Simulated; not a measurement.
**Simulated STM of Co monolayer on Ta(110), started ferromagnetic**

What would an STM show on Co monolayer on Ta(110), started ferromagnetic at several biases?

Method: plane-wave DFT, PBE, built-in PAW, in the first sound run; inputs show where later runs differ.

## 1. The structure

The cell holds 10 atoms: 8 Ta and 2 Co. Cell: a = 4.681 Å, b = 3.310 Å, c = 25.999 Å, α = 90.0°, β = 90.0°, γ = 90.0°. Vacuum lies along c.

Structure file:

```cif
data_structure
_symmetry_space_group_name_H-M 'P 1'
_symmetry_Int_Tables_number 1
_cell_length_a 4.6810
_cell_length_b 3.3100
_cell_length_c 25.9986
_cell_angle_alpha 90.000
_cell_angle_beta 90.000
_cell_angle_gamma 90.000
_cell_volume 402.83
loop_
_atom_site_label
_atom_site_type_symbol
_atom_site_fract_x
_atom_site_fract_y
_atom_site_fract_z
_atom_site_occupancy
Ta1 Ta 0.00000 0.00000 0.32694 1
Ta2 Ta 0.50000 0.50000 0.32694 1
Ta3 Ta 0.00000 0.50000 0.41697 1
Ta4 Ta 0.50000 0.00000 0.41697 1
Ta5 Ta 0.00000 0.00000 0.50699 1
Ta6 Ta 0.50000 0.50000 0.50699 1
Ta7 Ta 0.00000 0.50000 0.59702 1
Ta8 Ta 0.50000 0.00000 0.59702 1
Co9 Co 0.00000 0.00000 0.67306 1
Co10 Co 0.50000 0.50000 0.67306 1
```

## 2. Relaxing the slab

The structure is relaxed first, because levels and dipoles at a surface follow the positions of the outer atoms.

File input.yaml:

```yaml
crystal:
  lattice:
    - [4.6810468915, 0.0, 0.0]
    - [0.0, 3.31, 0.0]
    - [0.0, 0.0, 25.9986242596]
  atoms:
    - { symbol: Ta, position: [0.0, 0.0, 0.3269403763] }
    - { symbol: Ta, position: [0.5, 0.5, 0.3269403763] }
    - { symbol: Ta, position: [0.0, 0.5, 0.4169652724] }
    - { symbol: Ta, position: [0.5, 0.0, 0.4169652724] }
    - { symbol: Ta, position: [0.0, 0.0, 0.5069901684] }
    - { symbol: Ta, position: [0.5, 0.5, 0.5069901684] }
    - { symbol: Ta, position: [0.0, 0.5, 0.5970150644] }
    - { symbol: Ta, position: [0.5, 0.0, 0.5970150644] }
    - { symbol: Co, position: [0.0, 0.0, 0.6730596237], spin: 3.0 }
    - { symbol: Co, position: [0.5, 0.5, 0.6730596237], spin: 3.0 }
magnetization:
  spin_polarized: true
kpoints:
  mp_grid: { grid: [6, 8, 1] }
hamiltonian:
  xc: pbe
scf:
  occupations: { method: fermi_dirac, width: 0.1 }
  convergence: { dr2_threshold: 1.0e-08 }
efield:
  axis: 3
  dipole_correction: true
  ramp_position: 0.97
  ramp_width: 0.06
relax:
  f_tol: 0.015
  max_steps: 90
  constraints: [{ sites: [0, 1, 2, 3] }]
output:
  write_potential: true
  write_density: true
  volumetric_format: npy
```

Launch:

```
> dft run input.yaml --threads 4 --pin off --max-ram 12288MiB --backend cpu --events-out ev --progress --plain --runs-dir out
```

Numbers of over 12 decimals in the logs are rounded to 6 here.

Output:

```text
Engine: dft, aarch64-unknown-linux-gnu
Pseudopotentials: kind: paw
Pseudopotential: Ta, paw, valence charge 13, recommended cutoff 420 eV (normal), Ta.paw
Pseudopotential: Co, paw, valence charge 17, recommended cutoff 420 eV (normal), Co.paw
Functional definition: PBE
  parameter kappa = 0.804
  parameter beta = 0.066725
  exchange = pbe_x(kappa = kappa, mu = beta*pi^2/3)
  correlation = pbe_c(beta = beta)
Crystal: 10 atoms, lattice volume = 402.830 Å³
Basis set: ecut = 420 eV, 7931 PW (Γ), exchange–correlation on 64×48×360 points (8 copies of the dense FFT grid, shifted against one another)
Bands: 87, of which v1, the nominal top of the filled ones, is band 69 counted from 1 (68 counted from 0)
Symmetry: 8 space group operations
k-points: 20 of 48
Non-local potential: Ta, projectors of the file, l = 0: 3, l = 1: 2, l = 2: 2, l = 3: 1
Non-local potential: Co, projectors of the file, l = 0: 3, l = 1: 2, l = 2: 3, l = 3: 1
PAW form: soft (Blöchl's): semilocal exchange-correlation on the pseudo side does not see the compensation charge
PAW one-centre angular grid: Ta, 590 points (default); XC on 64 Gauss nodes
PAW one-centre angular grid: Co, 590 points (default); XC on 64 Gauss nodes
Initial density: superposition of atomic densities (neutral atoms: chi_scale 0, normalization atom)
Starting moments: Σ|m| = 6 μB on 2 of 10 sites
Initial wavefunctions: pseudopotential atomic-orbital guess
Functional: x = pbe(κ = 0.804, μ = 0.219515), c = pbe(β = 0.066725)
SCF iter   1: F=—  HF=-89709.846278 eV  |F-HF|=—  |Δ(HF+E_count)|=         —  Δρ=2.69e-2 (↑2.69e-2 ↓2.17e-2)  dr2=1.07e2  dr2_m=2.38e-1  M=4.920 μB ∫|m|=5.617 μB  β_m=1.00  ethr=3.10e-3  p=0.000 e·Å  D=2.27e-7 V/Å  ΔV_dip=-0.00 eV  dr2_dipole=3.38e-1  V_vac-E_F(+/−)=7.45/7.45 eV  ⟨swp⟩=8.6  Hψ=16378  notcnv=0
Mixer restart at iter 1: flushing history
efield: sawtooth ramp at fractional position 0.9700 (set: `efield.ramp_position`, or a place that a band, a saddle search or an elastic batch's reference lends), width 0.0600; the density the first Hamiltonian is built on has a dipole p = 0.000 e·Å; the dipole correction subtracts the counter field D = 2.27e-7 V/Å, which shifts the + side's vacuum level by -0.00 eV against the − side's; the planar-averaged density in the ramp window peaks in size at 7.7e-6 e/Å³
preconditioner: auto → LDOS  [metal: Δε(μ)=0.011 eV  Ē_g=4.723 eV  σ=0.100 eV  W_gap=0.03  n_scr=70 (ndim 8)  ℏωp=14.1 eV  f_vac=0.503  D(μ)=9.96/eV (n_scr^D=56)]
spin=Collinear: LDOS preconditioning applied to the charge; magnetization (m = ρ↑ − ρ↓) channel mixes plain (no charge-response kernel on spin).
SCF iter   2: F=—  HF=-89706.351254 eV  |F-HF|=—  |Δ(HF+E_count)|=    3.50e0  Δρ=1.99e-2 (↑1.99e-2 ↓1.35e-2)  dr2=4.06e1  dr2_m=1.19e-1  M=4.430 μB ∫|m|=5.432 μB  β_m=0.52  ethr=3.10e-3  p=0.032 e·Å  D=1.46e-2 V/Å  ΔV_dip=-0.38 eV  dr2_dipole=5.56e-2  V_vac-E_F(+/−)=5.98/6.35 eV  ⟨swp⟩=3.3  Hψ=5965  notcnv=0  defer=74
density mixer auto → msr1: a metal under ldos (density of states about μ 2.12 of a free-electron gas's, 70 screened modes)
SCF iter   3: F=—  HF=-89705.238614 eV  |F-HF|=—  |Δ(HF+E_count)|=    1.11e0  Δρ=1.04e-2 (↑7.36e-3 ↓1.04e-2)  dr2=3.40e0  dr2_m=2.35e-1  M=3.470 μB ∫|m|=4.797 μB  β_m=0.76  ethr=3.10e-3  p=0.064 e·Å  D=2.89e-2 V/Å  ΔV_dip=-0.75 eV  dr2_dipole=3.73e-1  V_vac-E_F(+/−)=3.60/4.35 eV  ⟨swp⟩=5.3  Hψ=7916  notcnv=0  defer=80
SCF iter   4: F=—  HF=-89705.673744 eV  |F-HF|=—  |Δ(HF+E_count)|=   4.35e-1  Δρ=1.06e-2 (↑1.06e-2 ↓3.78e-3)  dr2=4.80e-1  dr2_m=1.73e-1  M=3.343 μB ∫|m|=4.440 μB  β_m=0.88  ethr=2.46e-3  p=0.077 e·Å  D=3.48e-2 V/Å  ΔV_dip=-0.90 eV  dr2_dipole=5.27e-2  V_vac-E_F(+/−)=4.19/5.09 eV  ⟨swp⟩=3.6  Hψ=5017  notcnv=0  defer=73
SCF iter   5: F=—  HF=-89705.785558 eV  |F-HF|=—  |Δ(HF+E_count)|=   1.12e-1  Δρ=6.42e-3 (↑2.37e-3 ↓6.42e-3)  dr2=6.25e-1  dr2_m=2.02e-2  M=3.074 μB ∫|m|=4.021 μB  β_m=0.88  ethr=3.48e-4  p=0.065 e·Å  D=2.92e-2 V/Å  ΔV_dip=-0.76 eV  dr2_dipole=6.54e-4  V_vac-E_F(+/−)=4.32/5.08 eV  ⟨swp⟩=3.4  Hψ=6582  notcnv=0  defer=72
SCF iter   6: F=—  HF=-89705.838284 eV  |F-HF|=—  |Δ(HF+E_count)|=   5.27e-2  Δρ=5.23e-3 (↑5.23e-3 ↓3.91e-3)  dr2=5.70e-1  dr2_m=2.23e-3  M=2.829 μB ∫|m|=3.688 μB  β_m=0.70  ethr=3.48e-4  p=0.081 e·Å  D=3.66e-2 V/Å  ΔV_dip=-0.95 eV  dr2_dipole=1.99e-1  V_vac-E_F(+/−)=3.88/4.83 eV  ⟨swp⟩=3.1  Hψ=7592  notcnv=0  defer=74
SCF iter   7: F=—  HF=-89705.790326 eV  |F-HF|=—  |Δ(HF+E_count)|=         —  Δρ=3.13e-3 (↑3.13e-3 ↓1.74e-3)  dr2=1.02e-1  dr2_m=2.11e-3  M=2.829 μB ∫|m|=3.668 μB  β_m=0.70  ethr=3.48e-4  p=0.075 e·Å  D=3.36e-2 V/Å  ΔV_dip=-0.87 eV  dr2_dipole=2.46e-2  V_vac-E_F(+/−)=3.91/4.78 eV  ⟨swp⟩=2.4  Hψ=4962  notcnv=0  defer=69
SCF iter   8: F=—  HF=-89705.778777 eV  |F-HF|=—  |Δ(HF+E_count)|=   1.15e-2  Δρ=1.45e-3 (↑1.45e-3 ↓9.91e-4)  dr2=1.84e-2  dr2_m=2.33e-4  M=2.833 μB ∫|m|=3.651 μB  β_m=0.35  ethr=7.40e-5  p=0.071 e·Å  D=3.18e-2 V/Å  ΔV_dip=-0.83 eV  dr2_dipole=1.97e-3  V_vac-E_F(+/−)=3.95/4.78 eV  ⟨swp⟩=2.0  Hψ=4124  notcnv=0  defer=71
SCF iter   9: F=—  HF=-89705.775388 eV  |F-HF|=—  |Δ(HF+E_count)|=   3.39e-3  Δρ=2.68e-4 (↑2.68e-4 ↓2.49e-4)  dr2=8.00e-4  dr2_m=1.90e-5  M=2.835 μB ∫|m|=3.646 μB  β_m=0.67  ethr=1.33e-5  p=0.069 e·Å  D=3.09e-2 V/Å  ΔV_dip=-0.80 eV  dr2_dipole=1.39e-5  V_vac-E_F(+/−)=3.98/4.78 eV  ⟨swp⟩=2.2  Hψ=5802  notcnv=0  defer=72
SCF iter  10: F=—  HF=-89705.775430 eV  |F-HF|=—  |Δ(HF+E_count)|=   4.15e-5  Δρ=2.67e-4 (↑2.30e-4 ↓2.67e-4)  dr2=9.82e-4  dr2_m=2.16e-4  M=2.833 μB ∫|m|=3.637 μB  β_m=0.67  ethr=5.80e-7  p=0.069 e·Å  D=3.08e-2 V/Å  ΔV_dip=-0.80 eV  dr2_dipole=3.86e-4  V_vac-E_F(+/−)=3.97/4.77 eV  ⟨swp⟩=2.4  Hψ=5766  notcnv=0  defer=74
SCF iter  11: F=—  HF=-89705.775424 eV  |F-HF|=—  |Δ(HF+E_count)|=   5.75e-6  Δρ=7.63e-5 (↑3.93e-5 ↓7.63e-5)  dr2=1.93e-4  dr2_m=1.01e-5  M=2.833 μB ∫|m|=3.631 μB  β_m=0.66  ethr=5.80e-7  p=0.068 e·Å  D=3.07e-2 V/Å  ΔV_dip=-0.80 eV  dr2_dipole=7.94e-5  V_vac-E_F(+/−)=3.97/4.77 eV  ⟨swp⟩=1.8  Hψ=3702  notcnv=0  defer=74
SCF iter  12: F=—  HF=-89705.775424 eV  |F-HF|=—  |Δ(HF+E_count)|=   3.01e-7  Δρ=7.57e-5 (↑2.35e-5 ↓7.57e-5)  dr2=6.95e-5  dr2_m=8.58e-6  M=2.834 μB ∫|m|=3.631 μB  β_m=0.78  ethr=1.40e-7  p=0.068 e·Å  D=3.06e-2 V/Å  ΔV_dip=-0.80 eV  dr2_dipole=2.56e-5  V_vac-E_F(+/−)=3.97/4.77 eV  ⟨swp⟩=1.8  Hψ=3811  notcnv=0  defer=74
[...]
SCF iter   4: F=—  HF=-89705.904660 eV  |F-HF|=—  |Δ(HF+E_count)|=         —  Δρ=3.72e-4 (↑2.60e-4 ↓3.72e-4)  dr2=1.60e-4  dr2_m=3.51e-4  M=2.666 μB ∫|m|=3.251 μB  β_m=0.64  ethr=1.27e-5  p=0.066 e·Å  D=2.94e-2 V/Å  ΔV_dip=-0.77 eV  dr2_dipole=3.02e-6  V_vac-E_F(+/−)=4.01/4.77 eV  ⟨swp⟩=2.0  Hψ=4477  notcnv=0  defer=73
Mixer restart at iter 4: flushing history
SCF iter   5: F=—  HF=-89705.904740 eV  |F-HF|=—  |Δ(HF+E_count)|=   8.04e-5  Δρ=2.30e-4 (↑2.30e-4 ↓1.78e-4)  dr2=1.54e-4  dr2_m=1.48e-4  M=2.670 μB ∫|m|=3.256 μB  β_m=0.82  ethr=1.16e-7  p=0.066 e·Å  D=2.94e-2 V/Å  ΔV_dip=-0.77 eV  dr2_dipole=8.00e-5  V_vac-E_F(+/−)=4.01/4.77 eV  ⟨swp⟩=2.9  Hψ=6136  notcnv=0  defer=73
SCF iter   6: F=—  HF=-89705.904757 eV  |F-HF|=—  |Δ(HF+E_count)|=   1.68e-5  Δρ=1.41e-4 (↑2.31e-5 ↓1.41e-4)  dr2=5.67e-5  dr2_m=2.13e-5  M=2.671 μB ∫|m|=3.259 μB  β_m=0.91  ethr=1.12e-7  p=0.066 e·Å  D=2.96e-2 V/Å  ΔV_dip=-0.77 eV  dr2_dipole=5.31e-6  V_vac-E_F(+/−)=4.00/4.77 eV  ⟨swp⟩=2.0  Hψ=5222  notcnv=0  defer=73
SCF iter   7: F=—  HF=-89705.904751 eV  |F-HF|=—  |Δ(HF+E_count)|=   5.87e-6  Δρ=3.47e-5 (↑3.27e-5 ↓3.47e-5)  dr2=1.01e-5  dr2_m=4.58e-8  M=2.672 μB ∫|m|=3.262 μB  β_m=0.72  ethr=4.11e-8  p=0.066 e·Å  D=2.96e-2 V/Å  ΔV_dip=-0.77 eV  dr2_dipole=1.07e-7  V_vac-E_F(+/−)=4.00/4.77 eV  ⟨swp⟩=2.5  Hψ=6229  notcnv=0  defer=73
SCF iter   8: F=—  HF=-89705.904752 eV  |F-HF|=—  |Δ(HF+E_count)|=   1.16e-6  Δρ=1.10e-5 (↑2.80e-6 ↓1.10e-5)  dr2=7.83e-7  dr2_m=1.10e-7  M=2.672 μB ∫|m|=3.262 μB  β_m=0.85  ethr=7.32e-9  p=0.066 e·Å  D=2.96e-2 V/Å  ΔV_dip=-0.77 eV  dr2_dipole=2.10e-7  V_vac-E_F(+/−)=4.00/4.77 eV  ⟨swp⟩=3.0  Hψ=6719  notcnv=0  defer=73
SCF iter   9: F=—  HF=-89705.904753 eV  |F-HF|=—  |Δ(HF+E_count)|=   8.29e-7  Δρ=2.20e-6 (↑1.57e-6 ↓2.20e-6)  dr2=1.92e-7  dr2_m=5.57e-9  M=2.672 μB ∫|m|=3.262 μB  β_m=0.68  ethr=5.67e-10  p=0.066 e·Å  D=2.96e-2 V/Å  ΔV_dip=-0.77 eV  dr2_dipole=4.74e-8  V_vac-E_F(+/−)=4.00/4.77 eV  ⟨swp⟩=2.5  Hψ=4951  notcnv=0  defer=73
SCF iter  10: F=—  HF=-89705.904753 eV  |F-HF|=—  |Δ(HF+E_count)|=   9.86e-8  Δρ=1.47e-6 (↑7.41e-7 ↓1.47e-6)  dr2=3.77e-8  dr2_m=7.79e-10  M=2.672 μB ∫|m|=3.262 μB  β_m=0.75  ethr=1.39e-10  p=0.066 e·Å  D=2.96e-2 V/Å  ΔV_dip=-0.77 eV  dr2_dipole=1.19e-8  V_vac-E_F(+/−)=4.00/4.77 eV  ⟨swp⟩=2.1  Hψ=4847  notcnv=0  defer=73
SCF iter  11: F=—  HF=-89705.904753 eV  |F-HF|=—  |Δ(HF+E_count)|=   1.73e-8  Δρ=7.86e-7 (↑3.81e-7 ↓7.86e-7)  dr2=7.10e-9  dr2_m=2.47e-10  M=2.672 μB ∫|m|=3.262 μB  β_m=0.83  ethr=2.73e-11  p=0.066 e·Å  D=2.96e-2 V/Å  ΔV_dip=-0.77 eV  dr2_dipole=1.88e-9  V_vac-E_F(+/−)=4.00/4.77 eV  ⟨swp⟩=1.9  Hψ=4246  notcnv=0  defer=73
SCF iter  12: F=-89705.904753 eV  HF=-89705.904753 eV  |F-HF|=1.02e-10  |Δ(HF+E_count)|=   1.20e-8  Δρ=1.40e-7 (↑5.43e-8 ↓1.40e-7)  dr2=1.04e-10  dr2_m=2.54e-11  M=2.672 μB ∫|m|=3.262 μB  ethr=5.14e-12  p=0.066 e·Å  D=2.96e-2 V/Å  ΔV_dip=-0.77 eV  dr2_dipole=1.13e-11  V_vac-E_F(+/−)=4.00/4.77 eV  ⟨swp⟩=7.2  Hψ=21178  notcnv=0
SCF 4 converged in 12 iterations: F = -89705.904753 eV  dr2 = 1.04e-10
relax step   4: F+E_penalty+E_count = -89705.90475294 eV  Δ(F+E_penalty+E_count) = -5.841e-3 eV  max|allowed force component| = 1.007e-2 eV/Å  Δτ_max = 0.0335 Å  (12 SCF iters, accepted)
NSCF: frozen V_eff on 20 k-points
the band table was solved once a step of the walk had ended and its energy, with any forces and stress, was formed, with the checks that follow a solve (17348 applications of the Hamiltonian). They found nothing against the state; the energy, forces and stress were not computed again (output.eigenvalues in the input reference)
WARN: The output density's exchange-correlation potential varies sharply where the density is thin. Do not read a vacuum level from v_tot or v_xc, or from such a field of the output density. On a cell that repeats whose density bears no net charge and no dipole along the vacuum's axis use v_es (v_loc + v_h of the components); under efield.dipole_correction with no amplitude use v_es + v_field, which holds any externa [...]
SCF converged after 12 iterations
Magnetization: 2.6724 μB (70.3362 up, 67.6638 down)
Absolute magnetization: 3.2704 μB (∫|ρ↑−ρ↓|, with the PAW one-centre terms)
Spin contamination: 0.5004 ħ² per cell (⟨S²⟩ above its minimum at these occupations)
Per-site moments (μB) at R_I (Å): [(-0.00173944, 1.182449), (-0.00173944, 1.182449), (0.016459, 1.178783), (0.016459, 1.178783), (0.00800168, 1.178783), (0.00800168, 1.178783), (0.019934, 1.016553), (0.019934, 1.016553), (1.297234, 1.016553), (1.297234, 1.016553)]
Free energy (F): -89705.904753 eV
Harris-Foulkes:  -89705.904753 eV  (|F-HF|=1.02e-10)
Internal energy: -89705.492137 eV  (E = F + TS)
E sigma→0 (E₀):  -89705.698445 eV
Entropy (-TS):   -0.412616 eV (-41.262 meV/atom)
Fermi energy:    5.271266 eV
Dipole field:    D = 0.029629 V/Å  (p = 0.065959 e·Å, saw-weighted, corrected)
Work function:   Φ+ = 4.0039 eV   Φ− = 4.7742 eV
Levels:          The Fermi level and band energies are counted from a zero that moves with the ramp; work functions are not
--- Per-component energies (eV) ---
  E_band       = -3168.554675
  E_kinetic    = 3823.333838
  E_local      = -166465.981295  (includes V_loc(G=0)·N_el)
  E_nonlocal   = 1037.818918
  E_hartree    = 81181.360466
  E_xc         = -2056.289863
  E_vxc        = -2029.945556  (∫ρ·V_xc dr)
  E_paw        = -70210.918699  (= ΣΔE_a)
  E_vpaw       = -1895.139574  (= ΣTr[D̂ρ^β])
  E_aug_tail   = 0.001257  (compensation charges beyond the density's cutoff)
  E_efield     = 0.000977  (sawtooth field / dipole correction)
  E_vefield    = -1.363312  (∫n·V_field dr)
  E_ewald      = 62985.182263
  E_smearing   = -0.412616  (= −TS)
  E_closure    = -0.000000  (closes the sum)
  Σ components = -89705.904753   (vs F -89705.904753, Δ=0.00e0)
--- Forces (eV/Å), atoms counted from 1 ---
  atom   1  Ta     0.00000000    -0.00000000     0.42324605
  atom   2  Ta     0.00000000     0.00000000     0.42324605
  atom   3  Ta     0.00000000     0.00000000    -0.42741083
  atom   4  Ta    -0.00000000     0.00000000    -0.42741083
  atom   5  Ta     0.00000000     0.00000000    -0.00991966
  atom   6  Ta     0.00000000     0.00000000    -0.00991966
  atom   7  Ta     0.00000000     0.00000000     0.01007266
  atom   8  Ta    -0.00000000    -0.00000000     0.01007266
  atom   9  Co     0.00000000     0.00000000     0.00401748
  atom  10  Co     0.00000000     0.00000000     0.00401748
  max |Σ_I F_I| component: 1.14e-5 eV/Å
--- Band table (eV; the first three rows and the last of 40) ---
  k-point 0 ↑: bands = [... 65 lower, 4.9030, 4.9261, 5.4276, 5.6293, 5.7440, 5.7518, 5.9288, 6.1103, ... 14 higher]
  k-point 1 ↑: bands = [... 65 lower, 4.7575, 4.8703, 5.0975, 5.1288, 5.5634, 5.6337, 5.8568, 6.0212, ... 14 higher]
  k-point 2 ↑: bands = [... 65 lower, 4.5341, 4.6146, 4.6576, 4.7477, 5.1901, 5.3042, 5.4807, 5.6440, ... 14 higher]
  k-point 19 ↓: bands = [... 65 lower, 5.2679, 5.4622, 5.4622, 5.6074, 5.6074, 5.8341, 5.8341, 6.6941, ... 14 higher]
--- Relaxed structure (4 steps of the walk, 4 accepted, 0 SCFs on fresh bases) ---
  F+E_penalty+E_count = -89705.90475294 eV   max|allowed force component| = 1.007e-2 eV/Å
  atoms:
    - { symbol: Ta, position: [0.0, 0.0, 0.326940] }
    - { symbol: Ta, position: [0.5, 0.5, 0.326940] }
    - { symbol: Ta, position: [0.0, 0.5, 0.4169652724] }
    - { symbol: Ta, position: [0.5, 0.0, 0.4169652724] }
    - { symbol: Ta, position: [0, 0, 0.506571] }
    - { symbol: Ta, position: [0.5, 0.5, 0.506571] }
    - { symbol: Ta, position: [0, 0.5, 0.597867] }
    - { symbol: Ta, position: [0.5, 0, 0.597867] }
    - { symbol: Co, position: [0, 0.0, 0.668100] }
    - { symbol: Co, position: [0.5, 0.5, 0.668100] }
```

It took 3.9 min on 4 threads of Arm Neoverse V1, shared host; peak memory 1.7 GiB.

Relaxation path:

| step | energy less that of the first step (eV) | largest force component (eV/Å) |
| --- | --- | --- |
| 1 | 0.0000 | 0.8825 |
| 2 | -0.1191 | 0.2648 |
| 3 | -0.1235 | 0.1670 |
| 4 | -0.1293 | 0.0101 |

Forces are held to the 8 operations that the run works with; a distortion that breaks them can't arise in this run.

The atoms that moved most (Å):

| atom | dx | dy | dz | length |
| --- | --- | --- | --- | --- |
| Co10 | 0.000 | 0.000 | -0.129 | 0.129 |
| Co9 | 0.000 | 0.000 | -0.129 | 0.129 |
| Ta7 | 0.000 | 0.000 | 0.022 | 0.022 |
| Ta8 | 0.000 | 0.000 | 0.022 | 0.022 |
| Ta5 | 0.000 | 0.000 | -0.011 | 0.011 |
| Ta6 | 0.000 | 0.000 | -0.011 | 0.011 |

This step gave:

```yaml
energy_at_zero_smearing: -89705.6984 eV
total_moment: 2.672 μB
work_function_upper_face: 4.004 eV
work_function_lower_face: 4.774 eV
dipole_along_the_normal: 0.06596 e·Å
step_between_the_vacuum_levels: -0.7703 eV
```

Site moment by atom:

| atom | site moment (μB) |
| --- | --- |
| Ta1 | 0.00 |
| Ta2 | 0.00 |
| Ta3 | 0.02 |
| Ta4 | 0.02 |
| Ta5 | 0.01 |
| Ta6 | 0.01 |
| Ta7 | 0.02 |
| Ta8 | 0.02 |
| Co9 | 1.30 |
| Co10 | 1.30 |

The relaxation took 4 steps and lowered the energy by 0.13 eV; the largest force on the free atoms ends at 0.010 eV/Å.

The work function of the upper face is 4.00 eV.

(Continued in part 2 of 4.)

[Logs are printed without paths, hosts, clocks, repeated set-up lines and the standing remarks that a program may print on its own settings, such as how far it seeks lower states.]

[Hosts, paths, dates, database ids (printed as entryN), source tags and the programs' standing remarks are cut or masked in the printed files.]
